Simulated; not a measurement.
# Simulated STM of 1T-MnSeTe, 2 layers, AA, part 2 of 3

Wanted: filled- and empty-state images of 1T-MnSeTe, 2 layers, AA.

Plane-wave DFT, LDA, built-in PAW (the session's first sound run).

So far. Step 2 (Relaxing the slab): The lattice constant a goes from 3.637 to 3.441 Å.

**3. Images and spectra**

This step: plane-wave DFT, LDA, built-in PAW; Tersoff-Hamann images.

In the Tersoff-Hamann model the current follows the density of the states between the Fermi level and the bias, at the tip's place. That density is a faint tail, so the mesh is dense, empty bands are added and converged tightly, and narrow windows give the spectrum.

The cell differs from the one that the last finished run ended in (c 49.041 → 25.969 Å).

Input file input.yaml:

```yaml
crystal:
  lattice:
    - [3.4412916247, 0.0, 0.0]
    - [-1.7206458123, 2.9802459688, 0.0]
    - [0.0, 0.0, 25.9691977828]
  atoms:
    - { symbol: Te, position: [0.6666666667, 0.3333333333, 0.3273108423], spin: -0.04 }
    - { symbol: Mn, position: [0.0, 0.0, 0.392303062], spin: 2.21 }
    - { symbol: Se, position: [0.3333333333, 0.6666666667, 0.4427372733], spin: -0.04 }
    - { symbol: Te, position: [0.6666666667, 0.3333333333, 0.5569003053], spin: -0.04 }
    - { symbol: Mn, position: [0.0, 0.0, 0.6212814218], spin: 2.32 }
    - { symbol: Se, position: [0.3333333333, 0.6666666667, 0.6726891577], spin: -0.04 }
magnetization:
  spin_polarized: true
kpoints:
  mp_grid: { grid: [18, 18, 1] }
hamiltonian:
  xc: lda
scf:
  occupations: { method: fermi_dirac, width: 0.05 }
  convergence: { dr2_threshold: 1.0e-09 }
  n_extra_bands: 13
efield:
  axis: 3
  dipole_correction: true
  ramp_position: 0.97
  ramp_width: 0.06
output:
  band_densities:
    - { e_range: [-0.8, 0] }
    - { e_range: [-2.0, 0] }
    - { e_range: [-3.0, 0] }
    - { e_range: [0, 0.8] }
    - { e_range: [0, 2.0] }
    - { e_range: [0, 3.0] }
    - { e_range: [-3.0, -2.8] }
    - { e_range: [-2.8, -2.6] }
    - { e_range: [-2.6, -2.4] }
    - { e_range: [-2.4, -2.2] }
    - { e_range: [-2.2, -2.0] }
    - { e_range: [-2.0, -1.8] }
    - { e_range: [-1.8, -1.6] }
    - { e_range: [-1.6, -1.4] }
    - { e_range: [-1.4, -1.2] }
    - { e_range: [-1.2, -1.0] }
    - { e_range: [-1.0, -0.8] }
    - { e_range: [-0.8, -0.6] }
    - { e_range: [-0.6, -0.4] }
    - { e_range: [-0.4, -0.2] }
    - { e_range: [-0.2, 0.0] }
    - { e_range: [0.0, 0.2] }
    - { e_range: [0.2, 0.4] }
    - { e_range: [0.4, 0.6] }
    - { e_range: [0.6, 0.8] }
    - { e_range: [0.8, 1.0] }
    - { e_range: [1.0, 1.2] }
    - { e_range: [1.2, 1.4] }
    - { e_range: [1.4, 1.6] }
    - { e_range: [1.6, 1.8] }
    - { e_range: [1.8, 2.0] }
    - { e_range: [2.0, 2.2] }
    - { e_range: [2.2, 2.4] }
    - { e_range: [2.4, 2.6] }
    - { e_range: [2.6, 2.8] }
    - { e_range: [2.8, 3.0] }
  band_residual_tolerance: 0.0001
  dos: { projected: true, e_range: [-5, 4] }
  write_potential: true
  write_density: true
  volumetric_format: npy
```

Started as:

```bash
$ dft run input.yaml --threads 4 --pin off --max-ram 6144MiB --backend cpu --events-out ev --progress --plain --runs-dir out
```

Numbers of over 12 decimals in the logs are rounded to 6 here.

Output:

```text
[...]
Crystal: 6 atoms, lattice volume = 266.337 Å³
Basis set: ecut = 420 eV, 5127 PW (Γ)
Bands: 60, of which v1, the nominal top of the filled ones, is band 47 counted from 1 (46 counted from 0)
Symmetry: 6 space group operations
k-points: 37 of 324 (time reversal used)
[...]
Starting moments: Σ|m| = 4.69 μB on 6 of 6 sites
[...]
SCF iter   1: F=—  HF=-32102.353767 eV  |F-HF|=—  |Δ(HF+E_count)|=         —  Δρ=1.80e-2 (↑1.70e-2 ↓1.80e-2)  dr2=2.50e0  dr2_m=4.55e-1  M=4.673 μB ∫|m|=5.232 μB  β_m=1.00  ethr=2.55e-3  p=-0.000 e·Å  D=-6.28e-8 V/Å  ΔV_dip=0.00 eV  dr2_dipole=8.17e-2  V_vac-E_F(+/−)=5.59/5.59 eV  ⟨swp⟩=1.4  Hψ=26399  notcnv=0
[...]
efield: sawtooth ramp at fractional position 0.9700 (set: `efield.ramp_position`, or a place that a band, a saddle search or an elastic batch's reference lends), width 0.0600; the density the first Hamiltonian is built on has a dipole p = -0.000 e·Å; the dipole correction subtracts the counter field D = -6.28e-8 V/Å, which shifts the + side's vacuum level by +0.00 eV against the − side's; the planar-averaged density in the ramp window peaks in size at 1.7e-5 e/Å³
[...]
SCF iter   2: F=—  HF=-32103.097019 eV  |F-HF|=—  |Δ(HF+E_count)|=   7.43e-1  Δρ=7.15e-3 (↑6.16e-3 ↓7.15e-3)  dr2=3.83e-1  dr2_m=2.04e-2  M=4.777 μB ∫|m|=5.446 μB  β_m=0.38  ethr=2.55e-3  p=-0.021 e·Å  D=-1.45e-2 V/Å  ΔV_dip=0.38 eV  dr2_dipole=7.79e-3  V_vac-E_F(+/−)=5.21/4.84 eV  ⟨swp⟩=3.5  Hψ=9055  notcnv=0  defer=139
density mixer auto → msr1: a metal under ldos (density of states about μ 1.08 of a free-electron gas's, 60 screened modes)
SCF iter   3: F=—  HF=-32104.279591 eV  |F-HF|=—  |Δ(HF+E_count)|=    1.18e0  Δρ=4.14e-3 (↑3.96e-3 ↓4.14e-3)  dr2=4.82e-2  dr2_m=2.18e-2  M=4.772 μB ∫|m|=5.456 μB  β_m=0.54  ethr=4.08e-4  p=-0.026 e·Å  D=-1.77e-2 V/Å  ΔV_dip=0.46 eV  dr2_dipole=3.04e-4  V_vac-E_F(+/−)=5.07/4.61 eV  ⟨swp⟩=3.4  Hψ=7021  notcnv=0  defer=328
[...]
SCF iter  25: F=-32104.818720 eV  HF=-32104.818720 eV  |F-HF|=4.37e-11  |Δ(HF+E_count)|=  1.46e-11  Δρ=1.03e-8 (↑5.93e-9 ↓1.03e-8)  dr2=1.41e-12  dr2_m=2.38e-14  M=4.628 μB ∫|m|=5.244 μB  ethr=1.00e-12  p=-0.032 e·Å  D=-2.16e-2 V/Å  ΔV_dip=0.56 eV  dr2_dipole=3.43e-13  V_vac-E_F(+/−)=5.27/4.71 eV  ⟨swp⟩=1.0  Hψ=9226  notcnv=0
SCF 1 converged in 25 iterations: F = -32104.818720 eV  dr2 = 1.41e-12
[...]
NSCF: frozen V_eff on 37 k-points
efield: sawtooth ramp at fractional position 0.9700 (kept from the solve that this one continues, or follows in the run), width 0.0600; the density the first Hamiltonian is built on has a dipole p = -0.032 e·Å; the dipole correction subtracts the counter field D = -2.16e-2 V/Å, which shifts the + side's vacuum level by +0.56 eV against the − side's; the planar-averaged density in the ramp window peaks in size at 1.7e-5 e/Å³
SCF converged after 25 iterations
an eigenvalue changed by more than its tolerance at an iteration that met the thresholds in force, so the SCF went on 1 time: the last check found none over its tolerance
Magnetization: 4.6283 μB (49.3141 up, 44.6859 down)
Absolute magnetization: 5.2408 μB (∫|ρ↑−ρ↓|, with the PAW one-centre terms)
[...]
Per-site moments (μB) at R_I (Å): [(-0.039724, 1.075364), (2.201892, 0.981620), (-0.039904, 0.981620), (-0.043383, 1.071137), (2.323125, 0.987399), (-0.040983, 0.987399)]
Free energy (F): -32104.818720 eV
[...]
Internal energy: -32104.785994 eV  (E = F + TS)
E sigma→0 (E₀):  -32104.802357 eV
Entropy (-TS):   -0.032726 eV (-5.454 meV/atom)
Fermi energy:    2.899238 eV
Dipole field:    D = -0.021569 V/Å  (p = -0.031747 e·Å, saw-weighted, corrected)
Work function:   Φ+ = 5.2686 eV   Φ− = 4.7085 eV
Levels:          The Fermi level and band energies are counted from a zero that moves with the ramp; work functions are not
[...]
--- Band table (eV; the first three rows and the last of 74) ---
  k-point 0 ↑: bands = [... 43 lower, 0.8361, 1.7102, 2.6914, 3.7918, 3.7918, 3.9458, 3.9458, 5.6451, ... 9 higher]
  k-point 1 ↑: bands = [... 43 lower, 0.8474, 1.6983, 2.6349, 3.6447, 3.7421, 3.7462, 3.9089, 5.3039, ... 9 higher]
  k-point 2 ↑: bands = [... 43 lower, 0.8777, 1.6423, 2.4230, 3.1921, 3.4475, 3.6078, 3.7897, 4.6165, ... 9 higher]
  k-point 36 ↓: bands = [... 43 lower, 0.5882, 3.3076, 3.3997, 3.5031, 3.5411, 3.6709, 3.7415, 4.3487, ... 9 higher]
--- Band densities, each state counted as filled ---
  window                                       electrons  max residual (eV)  cut levels
  e_range: [-0.8, 0]                 1.206790 + 1.104938             2.3e-6           0
  e_range: [-2, 0]                   5.580247 + 3.487654             3.3e-6           0
  e_range: [-3, 0]                   9.179012 + 6.861111             3.3e-6           0
  e_range: [0, 0.8]                  1.475309 + 2.830247             3.6e-5           0
  e_range: [0, 2]                    4.120370 + 6.401235             4.5e-5           0
  e_range: [0, 3]                    4.660494 + 9.080247             3.9e-6           0
  e_range: [-3, -2.8]                0.608025 + 0.839506             3.0e-6           0
  e_range: [-2.8, -2.6]              0.595679 + 0.737654             1.5e-6           0
  e_range: [-2.6, -2.4]              0.638889 + 0.895062             2.1e-6           0
  e_range: [-2.4, -2.2]              0.685185 + 0.401235             1.4e-6           0
  e_range: [-2.2, -2]                1.070988 + 0.500000             2.2e-6           0
  e_range: [-2, -1.8]                0.361111 + 0.601852             3.3e-6           0
  e_range: [-1.8, -1.6]              0.966049 + 0.462963             1.2e-6           0
  e_range: [-1.6, -1.4]              0.796296 + 0.314815             1.4e-6           0
  e_range: [-1.4, -1.2]              0.799383 + 0.305556             1.8e-6           0
  e_range: [-1.2, -1]                0.833333 + 0.382716             1.4e-6           0
  e_range: [-1, -0.8]                0.617284 + 0.314815             3.1e-6           0
  e_range: [-0.8, -0.6]              0.388889 + 0.185185             2.3e-6           0
  e_range: [-0.6, -0.4]              0.296296 + 0.157407             1.5e-6           0
  e_range: [-0.4, -0.2]              0.280864 + 0.305556             1.3e-6           0
  e_range: [-0.2, 0]                 0.240741 + 0.456790             1.4e-6           0
  e_range: [0, 0.2]                  0.191358 + 0.759259             3.5e-6           0
  e_range: [0.2, 0.4]                0.333333 + 0.391975             3.3e-6           0
  e_range: [0.4, 0.6]                0.333333 + 0.206790             1.4e-5           0
  e_range: [0.6, 0.8]                0.617284 + 1.472222             3.6e-5           0
  e_range: [0.8, 1]                  0.271605 + 1.361111             4.4e-5           0
  e_range: [1, 1.2]                  0.404321 + 0.672840             4.5e-5           0
  e_range: [1.2, 1.4]                0.462963 + 0.432099             4.5e-5           0
  e_range: [1.4, 1.6]                0.425926 + 0.246914             4.3e-5           0
  e_range: [1.6, 1.8]                0.783951 + 0.648148             3.3e-5           0
  e_range: [1.8, 2]                  0.296296 + 0.209877             2.7e-5           0
  e_range: [2, 2.2]                  0.194444 + 0.441358             3.3e-5           0
  e_range: [2.2, 2.4]                0.166667 + 0.555556             2.7e-6           0
  e_range: [2.4, 2.6]                0.092593 + 0.564815             2.2e-5           0
  e_range: [2.6, 2.8]                0.061728 + 0.922840             5.9e-6           0
  e_range: [2.8, 3]                  0.024691 + 0.194444             2.1e-6           0
```

It took 4.1 min on 4 threads of Arm Neoverse N1, shared host; peak memory 1.5 GiB.

This step gave:

```
energy at zero smearing        : -32104.8024 eV
total moment                   : 4.628 μB
site moments                   : -0.03972, 2.202, -0.03990, -0.04338, 2.323, -0.04098 μB
work function, upper face      : 5.269 eV
work function, lower face      : 4.708 eV
dipole along the normal        : -0.03175 e·Å
decay constant at -0.8 V       : 1.264 Å⁻¹
decay constant at -2 V         : 1.320 Å⁻¹
decay constant at -3 V         : 1.352 Å⁻¹
decay constant at +0.8 V       : 1.216 Å⁻¹
decay constant at +2 V         : 1.145 Å⁻¹
decay constant at +3 V         : 1.096 Å⁻¹
step between the vacuum levels : 0.5601 eV
```

Tip height over the top atom over a1 and a2. Constant current at the density 1.015e-05 e/Å^3, sample bias +2 V, tip polarisation 0.4 along the up spin.

Ten even steps from '0' (4.475 Å) to '9' (4.534 Å):
```
112233445556655544332211
122334556667666554332211
223345667777776654332222
233456778888877654332222
334567788998877654332222
345677899999877654322222
345678999999876543322223
456788999998876543222223
456789999998765432211223
456789999987654322111223
567788998877653321111233
566788888766543211011234
556777777655432100001234
456677766543321000001233
455666655433210000001233
445555544322100000001223
344444433221100000011223
333333332211000000011223
333333222111100001111222
222222222111111111112222
222222222222222222222222
111222222223333322222222
111222233333443333322221
111223334445554443332211
```
Columns: a1 from 0 to 0.958; rows upwards: a2 from 0 to 0.958.

Tip height over the top atom over a1 and a2. Constant current at the density 1.095e-04 e/Å^3, sample bias -0.8 V, tip polarisation 0.4 along the up spin.

Values in Å, 12 rows by 16 columns, each cell a mean:
```
2.89 2.91 2.94 2.97 3.00 3.03 3.05 3.05 3.05 3.04 3.02 2.99 2.96 2.93 2.90 2.89
2.92 2.95 2.99 3.02 3.05 3.07 3.08 3.08 3.07 3.06 3.03 3.00 2.96 2.93 2.91 2.90
2.96 2.99 3.03 3.06 3.09 3.10 3.11 3.10 3.08 3.06 3.03 2.99 2.96 2.93 2.92 2.93
3.00 3.03 3.06 3.09 3.11 3.12 3.11 3.10 3.08 3.05 3.02 2.99 2.96 2.94 2.95 2.96
3.02 3.05 3.08 3.10 3.11 3.11 3.10 3.09 3.06 3.03 3.00 2.97 2.96 2.95 2.97 2.99
3.03 3.06 3.08 3.09 3.10 3.09 3.08 3.06 3.03 3.01 2.98 2.96 2.95 2.96 2.98 3.00
3.03 3.05 3.06 3.06 3.06 3.06 3.04 3.02 3.00 2.98 2.96 2.95 2.95 2.96 2.98 3.01
3.01 3.02 3.02 3.02 3.02 3.01 3.00 2.98 2.97 2.96 2.95 2.95 2.95 2.96 2.98 2.99
2.97 2.98 2.98 2.98 2.97 2.97 2.96 2.96 2.95 2.95 2.95 2.95 2.95 2.96 2.96 2.97
2.93 2.93 2.93 2.93 2.94 2.94 2.95 2.96 2.96 2.96 2.96 2.96 2.95 2.95 2.94 2.94
2.90 2.90 2.90 2.92 2.93 2.95 2.97 2.98 2.99 2.99 2.98 2.97 2.95 2.94 2.92 2.91
2.88 2.89 2.91 2.93 2.96 2.98 3.00 3.02 3.02 3.02 3.00 2.98 2.96 2.93 2.90 2.89
```
Columns: a1 from 0 to 0.958; rows upwards: a2 from 0 to 0.958.

Tip height over the top atom over a1 and a2. Constant current at the density 2.274e-04 e/Å^3, sample bias -2 V, tip polarisation 0.4 along the up spin.

Values in Å, 12 rows by 16 columns, each cell a mean:
```
2.82 2.85 2.91 2.95 3.01 3.04 3.07 3.08 3.07 3.06 3.03 2.99 2.94 2.89 2.84 2.81
2.87 2.92 2.98 3.03 3.07 3.10 3.12 3.12 3.11 3.09 3.04 3.00 2.94 2.89 2.85 2.84
2.94 2.99 3.05 3.09 3.13 3.14 3.15 3.15 3.12 3.09 3.04 2.99 2.93 2.90 2.88 2.89
2.99 3.04 3.09 3.13 3.15 3.16 3.16 3.15 3.12 3.08 3.02 2.98 2.93 2.90 2.91 2.94
3.03 3.07 3.12 3.14 3.16 3.16 3.15 3.13 3.09 3.05 2.99 2.95 2.92 2.92 2.94 2.98
3.05 3.08 3.11 3.13 3.14 3.13 3.11 3.09 3.04 3.01 2.96 2.93 2.92 2.93 2.96 3.00
3.04 3.07 3.09 3.10 3.09 3.08 3.06 3.03 2.99 2.96 2.92 2.91 2.91 2.93 2.97 3.00
3.01 3.03 3.04 3.04 3.03 3.02 2.99 2.97 2.94 2.92 2.90 2.90 2.91 2.93 2.96 2.98
2.96 2.97 2.97 2.97 2.96 2.95 2.94 2.92 2.91 2.91 2.90 2.91 2.91 2.92 2.94 2.95
2.90 2.89 2.89 2.90 2.90 2.91 2.91 2.92 2.93 2.93 2.93 2.92 2.92 2.91 2.90 2.90
2.83 2.83 2.85 2.86 2.89 2.92 2.94 2.96 2.97 2.97 2.96 2.95 2.92 2.90 2.87 2.85
2.80 2.81 2.85 2.89 2.94 2.97 3.00 3.02 3.03 3.02 3.00 2.97 2.93 2.89 2.84 2.82
```
Columns: a1 from 0 to 0.958; rows upwards: a2 from 0 to 0.958.

Tip height over the top atom over a1 and a2. Constant current at the density 2.360e-04 e/Å^3, sample bias -3 V.

Ten even steps from '0' (2.76 Å) to '9' (3.19 Å):
```
001234556677776655432100
012345667778777665432100
123456778888887765432100
234567788999887765432111
345677889999887765432112
456778999999987765432223
456788999999887654332233
567889999999887654322234
567899999999876544322344
677899999998776543323345
678899999988765433223345
677888988877654432223445
677888888776554322223455
667777777665443222223445
566777766554432222223445
556666655443322222223344
455555544433222222223344
444444433332222222223333
333333332222222222222233
222222222233333333322222
111111222333444433322211
000011233444454444332110
000012334455555544332100
000123445566666554432100
```
Columns: a1 from 0 to 0.958; rows upwards: a2 from 0 to 0.958.

Density over a1 and a2. Constant height 4.5 Å over the top atom, sample bias -0.8 V.

Values in units of 1e-6 e/Å³, 12 rows by 16 columns, each cell a mean:
```
1.8 1.8 1.9 1.9 2.0 2.0 2.1 2.1 2.1 2.0 2.0 2.0 1.9 1.9 1.8 1.8
1.9 1.9 1.9 2.0 2.1 2.1 2.1 2.1 2.1 2.1 2.0 2.0 1.9 1.9 1.8 1.8
1.9 2.0 2.0 2.1 2.1 2.1 2.2 2.2 2.1 2.1 2.0 2.0 1.9 1.9 1.9 1.9
2.0 2.0 2.1 2.1 2.2 2.2 2.2 2.2 2.1 2.1 2.0 2.0 1.9 1.9 1.9 1.9
2.0 2.1 2.1 2.1 2.2 2.2 2.2 2.1 2.1 2.0 2.0 2.0 1.9 1.9 1.9 2.0
2.0 2.1 2.1 2.1 2.1 2.1 2.1 2.1 2.0 2.0 2.0 2.0 1.9 1.9 2.0 2.0
2.0 2.1 2.1 2.1 2.1 2.1 2.0 2.0 2.0 2.0 2.0 1.9 1.9 2.0 2.0 2.0
2.0 2.0 2.0 2.0 2.0 2.0 2.0 2.0 2.0 2.0 1.9 1.9 1.9 2.0 2.0 2.0
1.9 1.9 1.9 1.9 1.9 1.9 1.9 1.9 1.9 1.9 1.9 1.9 1.9 1.9 1.9 1.9
1.9 1.9 1.9 1.9 1.9 1.9 1.9 1.9 2.0 2.0 2.0 1.9 1.9 1.9 1.9 1.9
1.8 1.8 1.8 1.9 1.9 1.9 1.9 2.0 2.0 2.0 2.0 2.0 1.9 1.9 1.9 1.8
1.8 1.8 1.8 1.9 1.9 2.0 2.0 2.0 2.0 2.0 2.0 2.0 1.9 1.9 1.8 1.8
```
Columns: a1 from 0 to 0.958; rows upwards: a2 from 0 to 0.958.

Table of local density of states 4 A over the top atom by energy, zero at the Fermi level; values in e/(Å³ eV):

| energy (eV) | mean over the cell | over Se (atom 6) | over Mn (atom 5) |
| --- | --- | --- | --- |
| -2.90 | 2.2e-6 | 4.1e-6 | 1.4e-6 |
| -2.70 | 9.3e-7 | 1.5e-6 | 6.9e-7 |
| -2.50 | 1.7e-6 | 3.4e-6 | 8.7e-7 |
| -2.30 | 1.3e-6 | 2.5e-6 | 6.6e-7 |
| -2.10 | 1.4e-6 | 2.7e-6 | 6.6e-7 |
| -1.90 | 2.9e-6 | 5.0e-6 | 1.5e-6 |
| -1.70 | 4.0e-6 | 6.5e-6 | 2.6e-6 |
| -1.50 | 3.4e-6 | 5.3e-6 | 2.4e-6 |
| -1.30 | 1.0e-5 | 1.2e-5 | 9.3e-6 |
| -1.10 | 5.2e-6 | 7.5e-6 | 3.7e-6 |
| -0.90 | 8.8e-6 | 1.1e-5 | 7.2e-6 |
| -0.70 | 5.5e-6 | 6.9e-6 | 4.5e-6 |
| -0.50 | 8.7e-6 | 1.0e-5 | 7.8e-6 |
| -0.30 | 7.8e-6 | 9.3e-6 | 6.5e-6 |
| -0.10 | 1.3e-5 | 1.5e-5 | 1.2e-5 |
| 0.10 | 1.2e-5 | 1.4e-5 | 9.5e-6 |
| 0.30 | 1.2e-5 | 1.3e-5 | 1.1e-5 |
| 0.50 | 7.4e-6 | 8.1e-6 | 6.7e-6 |
| 0.70 | 1.0e-5 | 1.3e-5 | 8.3e-6 |
| 0.90 | 1.5e-5 | 1.7e-5 | 1.3e-5 |
| 1.10 | 3.4e-5 | 3.7e-5 | 3.3e-5 |
| 1.30 | 2.9e-5 | 3.0e-5 | 2.8e-5 |
| 1.50 | 1.1e-5 | 1.3e-5 | 9.7e-6 |
| 1.70 | 3.6e-5 | 4.1e-5 | 3.4e-5 |
| 1.90 | 1.1e-5 | 1.2e-5 | 1.2e-5 |
| 2.10 | 1.9e-5 | 1.8e-5 | 1.9e-5 |
| 2.30 | 3.0e-5 | 3.0e-5 | 3.0e-5 |
| 2.50 | 2.2e-5 | 2.3e-5 | 2.3e-5 |
| 2.70 | 2.3e-5 | 2.8e-5 | 2.5e-5 |
| 2.90 | 1.5e-6 | 1.4e-6 | 1.5e-6 |

The spin polarisation of the vacuum states at 4 A by energy, zero at the Fermi level:

| energy (eV) | mean over the cell | over Se (atom 6) | over Mn (atom 5) |
| --- | --- | --- | --- |
| -2.90 | -0.505 | -0.448 | -0.667 |
| -2.70 | 0.198 | 0.220 | 0.125 |
| -2.30 | -0.395 | -0.418 | -0.514 |
| -2.10 | -0.291 | -0.279 | -0.466 |
| -1.70 | -0.310 | -0.210 | -0.505 |
| -1.50 | 0.495 | 0.436 | 0.557 |
| -1.30 | 0.881 | 0.848 | 0.907 |
| -0.90 | -0.258 | -0.164 | -0.377 |
| -0.70 | 0.693 | 0.699 | 0.684 |
| -0.50 | 0.938 | 0.910 | 0.977 |
| -0.10 | 0.629 | 0.517 | 0.751 |
| 0.10 | -0.726 | -0.735 | -0.741 |
| 0.50 | 0.960 | 0.950 | 0.974 |
| 0.70 | 0.644 | 0.588 | 0.737 |
| 0.90 | -0.675 | -0.668 | -0.636 |
| 1.30 | 0.338 | 0.353 | 0.344 |
| 1.50 | 0.201 | 0.272 | 0.376 |
| 1.70 | -0.361 | -0.259 | -0.313 |
| 2.10 | -0.849 | -0.846 | -0.841 |
| 2.30 | -0.885 | -0.893 | -0.887 |
| 2.70 | -0.988 | -0.991 | -0.989 |
| 2.90 | -0.999 | -1 | -1 |

States from 0 to 0.8 eV. Planar mean of the window's density against height over the top atom:

| height over the top atom (Å) | planar mean of the window's density (e/Å³) |
| --- | --- |
| 1.50 | 0.00300 |
| 1.75 | 0.00173 |
| 2.00 | 9.8e-4 |
| 2.25 | 5.5e-4 |
| 2.50 | 3.1e-4 |
| 2.75 | 1.7e-4 |
| 3.00 | 9.3e-5 |
| 3.25 | 5.1e-5 |
| 3.50 | 2.8e-5 |
| 3.75 | 1.5e-5 |
| 4.00 | 8.2e-6 |
| 4.25 | 4.5e-6 |
| 4.50 | 2.4e-6 |
| 4.75 | 1.3e-6 |
| 5.00 | 7.2e-7 |
| 5.25 | 3.9e-7 |
| 5.50 | 2.1e-7 |
| 5.75 | 1.2e-7 |
| 6.00 | 6.4e-8 |
| 6.25 | 3.5e-8 |
| 6.50 | 1.9e-8 |
| 6.75 | 1.0e-8 |
| 7.00 | 5.7e-9 |

Projected DOS per atom over height of the atomic layer and energy from the Fermi level. Layers: Te Mn Se Te Mn Se from below.

Ten even steps from '0' (0.00 states/eV) to '9' (3.19 states/eV), each cell a mean:
```
000000
000000
000000
121121
121121
131232
121121
181191
151031
041041
020020
121121
241241
261262
341231
341252
243243
122222
254253
122122
211112
212213
```
Columns: height of the atomic layer (Å) from 8.5 to 17.5 (not evenly spaced); rows upwards: energy from the Fermi level (eV) from -4.97 to 3.92.

Spin density in the ca plane at fractional y = 0.000, with atoms of Mn within 0.2 Å of it.

Ten even steps from '0' (0.0 e/Å³) to '9' (3.9 e/Å³), each cell a mean:
```
00000000000000000002640000000000000166100000
00000000000000000000100000000000000011000000
00000000000000000000000000000000000000000000
00000000000000000000000000000000000000000000
00000000000000000000000000000000000000000000
00000000000000000000000000000000000000000000
00000000000000000000000000000000000000000000
00000000000000000001310000000000000023000000
00000000000000000014961000000000000389200000
```
Columns run along c (16.0 Å, from fractional 0.11 to 0.73 of the cell), rows up along a (3.4 Å). Atoms in or near the plane, at fractional coordinates: Mn at (0.39, 0.00), Mn at (0.62, 0.00).

Band density in the ca plane at fractional y = 0.000, with atoms of Mn within 0.2 Å of it.

Ten steps, logarithmic in the rise over the least value, from '0' (0.00 × 1e-1 Å⁻³) to '9' (9.20 × 1e-1 Å⁻³), each cell a mean:
```
00000000000000000000013688642100000001258974
00000000000000000001112355421100000111234543
00000000000000000011222222221110001122222222
00000000000000000112221111111110001222211111
00000000000000000112221111111111001222211111
00000000000000000012221111111110001222221111
00000000000000000011122233321100001112223332
00000000000000000000113577532100000011246763
00000000000000000000013799742100000001269985
```
Columns run along c (16.0 Å, from fractional 0.05 to 0.67 of the cell), rows up along a (3.4 Å). Atoms in or near the plane, at fractional coordinates: Mn at (0.39, 0.00), Mn at (0.62, 0.00).

(Continued in part 3 of 3.)

[Logs are printed without paths, hosts, clocks, repeated set-up lines and the standing remarks that a program may print on its own settings, such as how far it seeks lower states.]

[Hosts, paths, dates, database ids (printed as entryN), source tags and the programs' standing remarks are cut or masked in the printed files.]
